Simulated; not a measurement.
## Electroresistance of Zr/AlN/NbC

Aim: does the conductance of Zr/AlN/NbC change when the barrier's polarity is reversed? The lower electrode is Zr hcp(0001), the upper one NbC rock salt(111); the barrier is AlN wurtzite(0001) (whole bilayers). In the first transport cell, after relaxation, the nearest pair of electrode and barrier is Zr–N at 2.50 Å, at a slant, at the lower face and C–N at 2.42 Å, along the normal, at the upper one. All share a net of side 3.13 Å, which strains the lower electrode by -3.1 %, the upper one by -1.6 % and the barrier by +0.0 %, against typed lattice constants near PBE's. The first steps treat the bulk electrodes alone.

Calculated with an electronic-structure code; PBE DFT, plane waves, PAW files, in the first sound run; inputs show where later runs differ.

### Step 1. The structure

It takes space group P6_3/mmc (No. 194, hexagonal). Conventional cell: a = 3.130 Å, b = 3.130 Å, c = 5.282 Å, α = 90.00°, β = 90.00°, γ = 120.00°. Nearest to Zr lie 12 Zr at 3.13 to 3.20 Å.

### Step 2. Layer spacing of the electrode, 2 atoms, electrode Zr hcp(0001)

The electrode is held to the junction's net and relaxed along the normal; its spacing is used for the ideal lead layers.

The input, input.yaml:

```yaml
crystal:
  lattice:
    - [3.13, 0.0, 0.0]
    - [-1.565, 2.7106595138, 0.0]
    - [0.0, 0.0, 5.2820433437]
  atoms:
    - { symbol: Zr, position: [0.0, 0.0, 0.0] }
    - { symbol: Zr, position: [0.3333333333, 0.6666666667, 0.5] }
kpoints:
  mp_grid: { grid: [12, 12, 6] }
scf:
  occupations: { method: fermi_dirac, width: 0.1 }
  max_iter: 150
hamiltonian:
  xc: pbe
relax:
  f_tol: 0.01
  max_steps: 40
  cell: { fix: [a, b, angles] }
```

Started as:

```
$ dft run input.yaml --threads 4 --pin off --max-ram 12288MiB --backend cpu --events-out ev --progress --plain --runs-dir out
```

Numbers of over 12 decimals in the logs are rounded to 6 here.

Output:

```text
Engine: dft, aarch64-unknown-linux-gnu
Pseudopotentials: kind: paw
Pseudopotential: Zr, paw, valence charge 12, recommended cutoff 420 eV (normal), Zr.paw
Functional definition: PBE
  parameter kappa = 0.804
  parameter beta = 0.066725
  exchange = pbe_x(kappa = kappa, mu = beta*pi^2/3)
  correlation = pbe_c(beta = beta)
Crystal: 2 atoms, lattice volume = 44.815 Å³
Basis set: ecut = 420 eV, 881 PW (Γ), exchange–correlation on 48×48×72 points (8 copies of the dense FFT grid, shifted against one another)
Bands: 16, of which v1, the nominal top of the filled ones, is band 12 counted from 1 (11 counted from 0)
Symmetry: 24 space group operations
Space group: P63/mmc (ITA 194), of the structure as read, at distance tolerance 3.6e-5 Å
k-points: 76 of 864
Non-local potential: Zr, projectors of the file, l = 0: 3, l = 1: 2, l = 2: 2, l = 3: 2
PAW form: soft (Blöchl's): semilocal exchange-correlation on the pseudo side does not see the compensation charge
PAW one-centre angular grid: Zr, 590 points (default); XC on 64 Gauss nodes
Initial density: superposition of atomic densities (neutral atoms: chi_scale 0, normalization atom), corrected by the library's trained network
Initial wavefunctions: pseudopotential atomic-orbital guess
Functional: x = pbe(κ = 0.804, μ = 0.219515), c = pbe(β = 0.066725)
SCF iter   1: F=—  HF=-8367.659006 eV  |F-HF|=—  |Δ(HF+E_count)|=         —  Δρ=2.60e-3  dr2=1.05e-3  ethr=1.77e-3  ⟨swp⟩=4.8  Hψ=5159  notcnv=0
preconditioner: auto → Kerker (q_TF=auto, 2.459 Å⁻¹)  [metal: Δε(μ)=0.039 eV  Ē_g=3.243 eV  σ=0.100 eV  W_gap=0.10  n_scr=10 (ndim 8)  ℏωp=15.7 eV  f_vac=0.000  D(μ)=2.36/eV (n_scr^D=22)]
SCF iter   2: F=—  HF=-8367.658538 eV  |F-HF|=—  |Δ(HF+E_count)|=   4.68e-4  Δρ=1.58e-3  dr2=4.47e-4  ethr=4.36e-6  ⟨swp⟩=2.6  Hψ=2693  notcnv=0
SCF iter   3: F=—  HF=-8367.658851 eV  |F-HF|=—  |Δ(HF+E_count)|=   3.13e-4  Δρ=3.07e-4  dr2=2.46e-5  ethr=1.86e-6  ⟨swp⟩=3.0  Hψ=2218  notcnv=0
SCF iter   4: F=—  HF=-8367.658863 eV  |F-HF|=—  |Δ(HF+E_count)|=   1.24e-5  Δρ=1.35e-4  dr2=5.53e-6  ethr=1.02e-7  ⟨swp⟩=2.0  Hψ=1985  notcnv=0
iter 5 did not close the SCF: its close was put off for the readings that it lacked (scf_convergence_deferred on its scf_iter line)
SCF iter   5: F=-8367.658862 eV  HF=-8367.658862 eV  |F-HF|=1.46e-8  |Δ(HF+E_count)|=   1.12e-6  Δρ=1.67e-5  dr2=7.48e-8  ethr=2.30e-8  ⟨swp⟩=2.0  Hψ=1929  notcnv=0
SCF iter   6: F=-8367.658862 eV  HF=-8367.658862 eV  |F-HF|=1.99e-9  |Δ(HF+E_count)|=   5.55e-9  Δρ=4.33e-6  dr2=4.49e-9  ethr=3.12e-10  ⟨swp⟩=2.0  Hψ=4590  notcnv=0
SCF 1 converged in 6 iterations: F = -8367.658862 eV  dr2 = 4.49e-9
  greatest PAW one-centre occupation: 0.996 electrons in one spin orbital (limit 2), on the Zr atom at site 1 (counted from 0), in its partial waves of l = 0
relax step   1: F+E_penalty+E_count = -8367.65886222 eV  Δ(F+E_penalty+E_count) = +0.000e0 eV  max|allowed force component| = 4.539e-17 eV/Å  Δτ_max = 0.0000 Å  P = +4.057 GPa  Ω = 44.815 Å³  fix = [a, b, alpha, beta, gamma]  reactions: a +5.399, b +5.399 GPa  (6 SCF iters, dr2 threshold 1.00e-7 eV, accepted)
Crystal: 2 atoms, lattice volume = 45.397 Å³
Basis set: ecut = 420 eV, 893 PW (Γ), exchange–correlation on 48×48×72 points (8 copies of the dense FFT grid, shifted against one another)
Initial density: handed on by an earlier stage of this run
Initial wavefunctions: those handed on with the density
iter 1 solved again at ethr=8.31e-7 eV; its pass at ethr=3.10e-3 eV (dr2=1.99e-4 eV) is discarded
SCF iter   1: F=—  HF=-8367.660214 eV  |F-HF|=—  |Δ(HF+E_count)|=         —  Δρ=7.77e-4  dr2=2.72e-4  ethr=8.31e-7  ⟨swp⟩=2.2  Hψ=8408  notcnv=0
preconditioner: auto → Kerker (q_TF=auto, 2.453 Å⁻¹)  [metal: Δε(μ)=0.006 eV  Ē_g=3.212 eV  σ=0.100 eV  W_gap=0.02  n_scr=10 (ndim 8)  ℏωp=15.6 eV  f_vac=0.000  D(μ)=2.42/eV (n_scr^D=22)]
SCF iter   2: F=—  HF=-8367.660173 eV  |F-HF|=—  |Δ(HF+E_count)|=   4.07e-5  Δρ=4.73e-4  dr2=1.07e-4  ethr=8.31e-7  ⟨swp⟩=1.0  Hψ=1216  notcnv=0
SCF iter   3: F=—  HF=-8367.660180 eV  |F-HF|=—  |Δ(HF+E_count)|=   6.87e-6  Δρ=5.09e-5  dr2=7.54e-7  ethr=4.47e-7  ⟨swp⟩=2.2  Hψ=1635  notcnv=0
iter 4 did not close the SCF: its close was put off for the readings that it lacked (scf_convergence_deferred on its scf_iter line)
SCF iter   4: F=-8367.660180 eV  HF=-8367.660180 eV  |F-HF|=9.66e-9  |Δ(HF+E_count)|=  6.18e-11  Δρ=9.42e-6  dr2=1.85e-8  ethr=3.14e-9  ⟨swp⟩=2.8  Hψ=2156  notcnv=0
iter 5 did not close the SCF: its close was put off for the readings that it lacked (scf_convergence_deferred on its scf_iter line)
SCF iter   5: F=-8367.660180 eV  HF=-8367.660180 eV  |F-HF|=2.96e-10  |Δ(HF+E_count)|=   1.02e-8  Δρ=1.27e-6  dr2=4.17e-10  ethr=7.73e-11  ⟨swp⟩=2.1  Hψ=1889  notcnv=0
SCF iter   6: F=-8367.660180 eV  HF=-8367.660180 eV  |F-HF|=3.64e-12  |Δ(HF+E_count)|=  3.13e-10  Δρ=2.73e-7  dr2=2.12e-11  ethr=1.74e-12  ⟨swp⟩=1.1  Hψ=3712  notcnv=0
SCF 2 converged in 6 iterations: F = -8367.660180 eV  dr2 = 2.12e-11
relax step   2: F+E_penalty+E_count = -8367.66017998 eV  Δ(F+E_penalty+E_count) = -1.318e-3 eV  max|allowed force component| = 2.833e-17 eV/Å  Δτ_max = 0.0000 Å  P = +2.666 GPa  Ω = 45.397 Å³  energy of the carried Pulay correction = -7.099e-5 eV  fix = [a, b, alpha, beta, gamma]  reactions: a +4.287, b +4.287 GPa  (6 SCF iters, dr2 threshold 2.00e-7 eV, accepted)
Crystal: 2 atoms, lattice volume = 45.225 Å³
iter 1 solved again at ethr=6.52e-8 eV; its pass at ethr=3.10e-3 eV (dr2=1.57e-5 eV) is discarded
SCF iter   1: F=—  HF=-8367.660500 eV  |F-HF|=—  |Δ(HF+E_count)|=         —  Δρ=2.31e-4  dr2=2.40e-5  ethr=6.52e-8  ⟨swp⟩=3.1  Hψ=7878  notcnv=0
preconditioner: auto → Kerker (q_TF=auto, 2.455 Å⁻¹)  [metal: Δε(μ)=0.034 eV  Ē_g=3.222 eV  σ=0.100 eV  W_gap=0.08  n_scr=10 (ndim 8)  ℏωp=15.6 eV  f_vac=0.000  D(μ)=2.40/eV (n_scr^D=22)]
SCF iter   2: F=—  HF=-8367.660525 eV  |F-HF|=—  |Δ(HF+E_count)|=   2.49e-5  Δρ=1.40e-4  dr2=9.34e-6  ethr=6.52e-8  ⟨swp⟩=1.0  Hψ=1216  notcnv=0
iter 3 did not close the SCF: its close was put off for the readings that it lacked (scf_convergence_deferred on its scf_iter line)
SCF iter   3: F=-8367.660523 eV  HF=-8367.660523 eV  |F-HF|=4.36e-9  |Δ(HF+E_count)|=   2.29e-6  Δρ=1.48e-5  dr2=7.84e-8  ethr=3.89e-8  ⟨swp⟩=2.2  Hψ=1653  notcnv=0
iter 4 did not close the SCF: its close was put off for the readings that it lacked (scf_convergence_deferred on its scf_iter line)
SCF iter   4: F=-8367.660523 eV  HF=-8367.660523 eV  |F-HF|=1.36e-9  |Δ(HF+E_count)|=   9.40e-9  Δρ=3.55e-6  dr2=2.30e-9  ethr=3.27e-10  ⟨swp⟩=2.3  Hψ=2140  notcnv=0
iter 5 did not close the SCF: its close was put off for the readings that it lacked (scf_convergence_deferred on its scf_iter line)
SCF iter   5: F=-8367.660523 eV  HF=-8367.660523 eV  |F-HF|=2.36e-11  |Δ(HF+E_count)|=   1.40e-9  Δρ=3.50e-7  dr2=3.39e-11  ethr=9.58e-12  ⟨swp⟩=2.0  Hψ=1879  notcnv=0
SCF iter   6: F=-8367.660523 eV  HF=-8367.660523 eV  |F-HF|=1.82e-12  |Δ(HF+E_count)|=  2.36e-11  Δρ=8.41e-8  dr2=2.27e-12  ethr=1.00e-12  ⟨swp⟩=1.0  Hψ=2736  notcnv=0
SCF 3 converged in 6 iterations: F = -8367.660523 eV  dr2 = 2.27e-12
relax step   3: F+E_penalty+E_count = -8367.66052297 eV  Δ(F+E_penalty+E_count) = -3.430e-4 eV  max|allowed force component| = 3.303e-17 eV/Å  Δτ_max = 0.0000 Å  P = +3.067 GPa  Ω = 45.225 Å³  energy of the carried Pulay correction = -5.012e-5 eV  fix = [a, b, alpha, beta, gamma]  reactions: a +4.611, b +4.611 GPa  (6 SCF iters, dr2 threshold 2.00e-7 eV, accepted)
Initial wavefunctions: pseudopotential atomic-orbital guess (no wavefunctions were taken with the density)
iter 1 solved again at ethr=5.98e-8 eV; its pass at ethr=3.10e-3 eV (dr2=1.43e-5 eV) is discarded
SCF iter   1: F=—  HF=-8367.660549 eV  |F-HF|=—  |Δ(HF+E_count)|=         —  Δρ=1.84e-5  dr2=1.16e-8  ethr=5.98e-8  ⟨swp⟩=3.5  Hψ=9050  notcnv=0
preconditioner: auto → Kerker (q_TF=auto, 2.455 Å⁻¹)  [metal: Δε(μ)=0.035 eV  Ē_g=3.222 eV  σ=0.100 eV  W_gap=0.09  n_scr=10 (ndim 8)  ℏωp=15.6 eV  f_vac=0.000  D(μ)=2.40/eV (n_scr^D=22)]
SCF iter   2: F=—  HF=-8367.660578 eV  |F-HF|=—  |Δ(HF+E_count)|=   2.94e-5  Δρ=9.63e-6  dr2=3.10e-9  ethr=4.83e-11  ⟨swp⟩=2.1  Hψ=2041  notcnv=0
iter 3 did not close the SCF: its close was put off for the readings that it lacked (scf_convergence_deferred on its scf_iter line)
SCF iter   3: F=-8367.660578 eV  HF=-8367.660578 eV  |F-HF|=7.28e-12  |Δ(HF+E_count)|=   5.29e-8  Δρ=2.85e-7  dr2=8.29e-12  ethr=1.29e-11  ⟨swp⟩=2.5  Hψ=2207  notcnv=0
iter 4 did not close the SCF: its close was put off for the readings that it lacked (scf_convergence_deferred on its scf_iter line)
SCF iter   4: F=-8367.660578 eV  HF=-8367.660578 eV  |F-HF|=5.46e-12  |Δ(HF+E_count)|=  7.28e-12  Δρ=6.44e-8  dr2=5.53e-13  ethr=1.00e-12  ⟨swp⟩=1.0  Hψ=1216  notcnv=0
iter 5 did not close the SCF: its close was put off for the readings that it lacked (scf_convergence_deferred on its scf_iter line)
SCF iter   5: F=-8367.660578 eV  HF=-8367.660578 eV  |F-HF|=0.00e0  |Δ(HF+E_count)|=  3.64e-12  Δρ=7.85e-9  dr2=2.41e-14  ethr=1.00e-12  ⟨swp⟩=1.0  Hψ=1216  notcnv=0
iter 6 did not close the SCF: its close was put off for the readings that it lacked (scf_convergence_deferred on its scf_iter line)
SCF iter   6: F=-8367.660578 eV  HF=-8367.660578 eV  |F-HF|=0.00e0  |Δ(HF+E_count)|=    0.00e0  Δρ=1.14e-9  dr2=5.12e-16  ethr=1.00e-12  ⟨swp⟩=1.0  Hψ=1216  notcnv=0
SCF iter   7: F=-8367.660578 eV  HF=-8367.660578 eV  |F-HF|=0.00e0  |Δ(HF+E_count)|=    0.00e0  Δρ=1.33e-10  dr2=4.01e-18  ethr=1.00e-12  ⟨swp⟩=2.0  Hψ=3591  notcnv=0
SCF 4 converged in 7 iterations: F = -8367.660578 eV  dr2 = 4.01e-18
relax step   4: F+E_penalty+E_count = -8367.66057802 eV  Δ(F+E_penalty+E_count) = -5.505e-5 eV  max|allowed force component| = 2.841e-17 eV/Å  Δτ_max = 0.0000 Å  P = +3.067 GPa  Ω = 45.225 Å³  fix = [a, b, alpha, beta, gamma]  reactions: a +4.611, b +4.611 GPa  stress off target by 2.06e-2 GPa on what of the cell is left free  SCF on the basis re-selected at this cell (its energy is not comparable with the rows above)  (7 SCF iters)
basis re-selected at this cell: Δ(F+E_penalty+E_count) = -5.505e-5 eV, ΔP = +0.000 GPa vs the last step (what re-selecting the basis moved, of the pressure what is left beyond the Pulay correction that the steps carried, after the strain that the cell walked since its last selection, with what the two solves' SCF thresholds leave and, on support functions, any second-order correction that the steps lacked; it is no m [...]
SCF converged after 7 iterations
Free energy (F): -8367.660578 eV
Harris-Foulkes:  -8367.660578 eV  (|F-HF|=0.00e0)
Internal energy: -8367.581268 eV  (E = F + TS)
E sigma→0 (E₀):  -8367.620923 eV
Entropy (-TS):   -0.079310 eV (-39.655 meV/atom)
Fermi energy:    14.425311 eV
--- Per-component energies (eV) ---
  E_band       = -181.019914
  E_kinetic    = 667.179555
  E_local      = -1227.811659  (includes V_loc(G=0)·N_el)
  E_nonlocal   = 161.498656
  E_hartree    = 380.824411
  E_xc         = -323.533468
  E_vxc        = -382.169198  (∫ρ·V_xc dr)
  E_paw        = -5908.444050  (= ΣΔE_a)
  E_vpaw       = -161.366139  (= ΣTr[D̂ρ^β])
  E_aug_tail   = 0.000050  (compensation charges beyond the density's cutoff)
  E_ewald      = -2117.294763
  E_smearing   = -0.079310  (= −TS)
  E_closure    = -0.000000  (closes the sum)
  Σ components = -8367.660578   (vs F -8367.660578, Δ=0.00e0)
--- Forces (eV/Å), atoms counted from 1 ---
  atom   1  Zr    -0.00000000    -0.00000000     0.00000000
  atom   2  Zr     0.00000000     0.00000000     0.00000000
  max |Σ_I F_I| component: 9.25e-18 eV/Å
--- Stress (GPa, compression-positive) ---
        4.611486       0.000000       0.000000
        0.000000       4.611486       0.000000
        0.000000       0.000000      -0.020636
  P = ⅓ Tr σ = 3.0674 GPa (30.674 kbar)
--- Relaxed structure (3 steps of the walk, 3 accepted, 1 SCFs on fresh bases) ---
  F+E_penalty+E_count = -8367.66057802 eV   max|allowed force component| = 2.841e-17 eV/Å   (the final SCF, on the basis selected at the relaxed cell)
  cell:  # Å, volume = 45.2254 Å³
    - [3.130000, 0, 0.0]
    - [-1.565000, 2.710660, 0.0]
    - [0.0, 0.0, 5.330442]
  atoms:
    - { symbol: Zr, position: [9.25185853962003e-18, -5.08852219630634e-17, 0.0] }
    - { symbol: Zr, position: [0.333333, 0.666667, 0.5] }
```

Wall time 3 s (4 threads of Arm Neoverse V1, shared host); peak memory 0.37 GiB; 11 s of CPU time.

The steps of the relaxation:

| step | energy less that of the first step (eV) | largest force component (eV/Å) | pressure (GPa) | volume (Å³) |
| --- | --- | --- | --- | --- |
| 1 | 0.0000 | 0.0000 | 4.06 | 44.81 |
| 2 | -0.0013 | 0.0000 | 2.67 | 45.40 |
| 3 | -0.0017 | 0.0000 | 3.07 | 45.23 |
| 4* | -0.0017 | 0.0000 | 3.07 | 45.23 |

Relaxation steps marked * repeat the geometry before them on a plane-wave basis chosen anew for their cell, so energy and pressure can jump there.

Forces are held to the 24 operations that the run works with; a distortion that breaks them can't arise in this run.

| conventional cell, symmetrised | before | after | change |
| --- | --- | --- | --- |
| a (Å) | 3.130 | 3.130 | -0.0 % |
| b (Å) | 3.130 | 3.130 | -0.0 % |
| c (Å) | 5.282 | 5.330 | +0.9 % |
| volume (Å³/atom) | 22.41 | 22.61 | +0.9 % |

Final coordinates:

```xyz
2
Lattice="3.1300 0.0000 0.0000 -1.5650 2.7107 0.0000 0.0000 0.0000 5.3304" Properties=species:S:1:pos:R:3 pbc="T T T"
Zr    0.0000    0.0000    0.0000
Zr    0.0000    1.8071    2.6652
```

Numbers from this step:

```yaml
free_energy: -8367.6606 eV
fermi_energy: 14.43 eV
pressure: 3.067 GPa
```

(Continued in part 2 of 6.)

[Logs are printed without paths, hosts, clocks, repeated set-up lines and the standing remarks that a program may print on its own settings, such as how far it seeks lower states.]

[Hosts, paths, dates, database ids (printed as entryN), source tags and the programs' standing remarks are cut or masked in the printed files.]
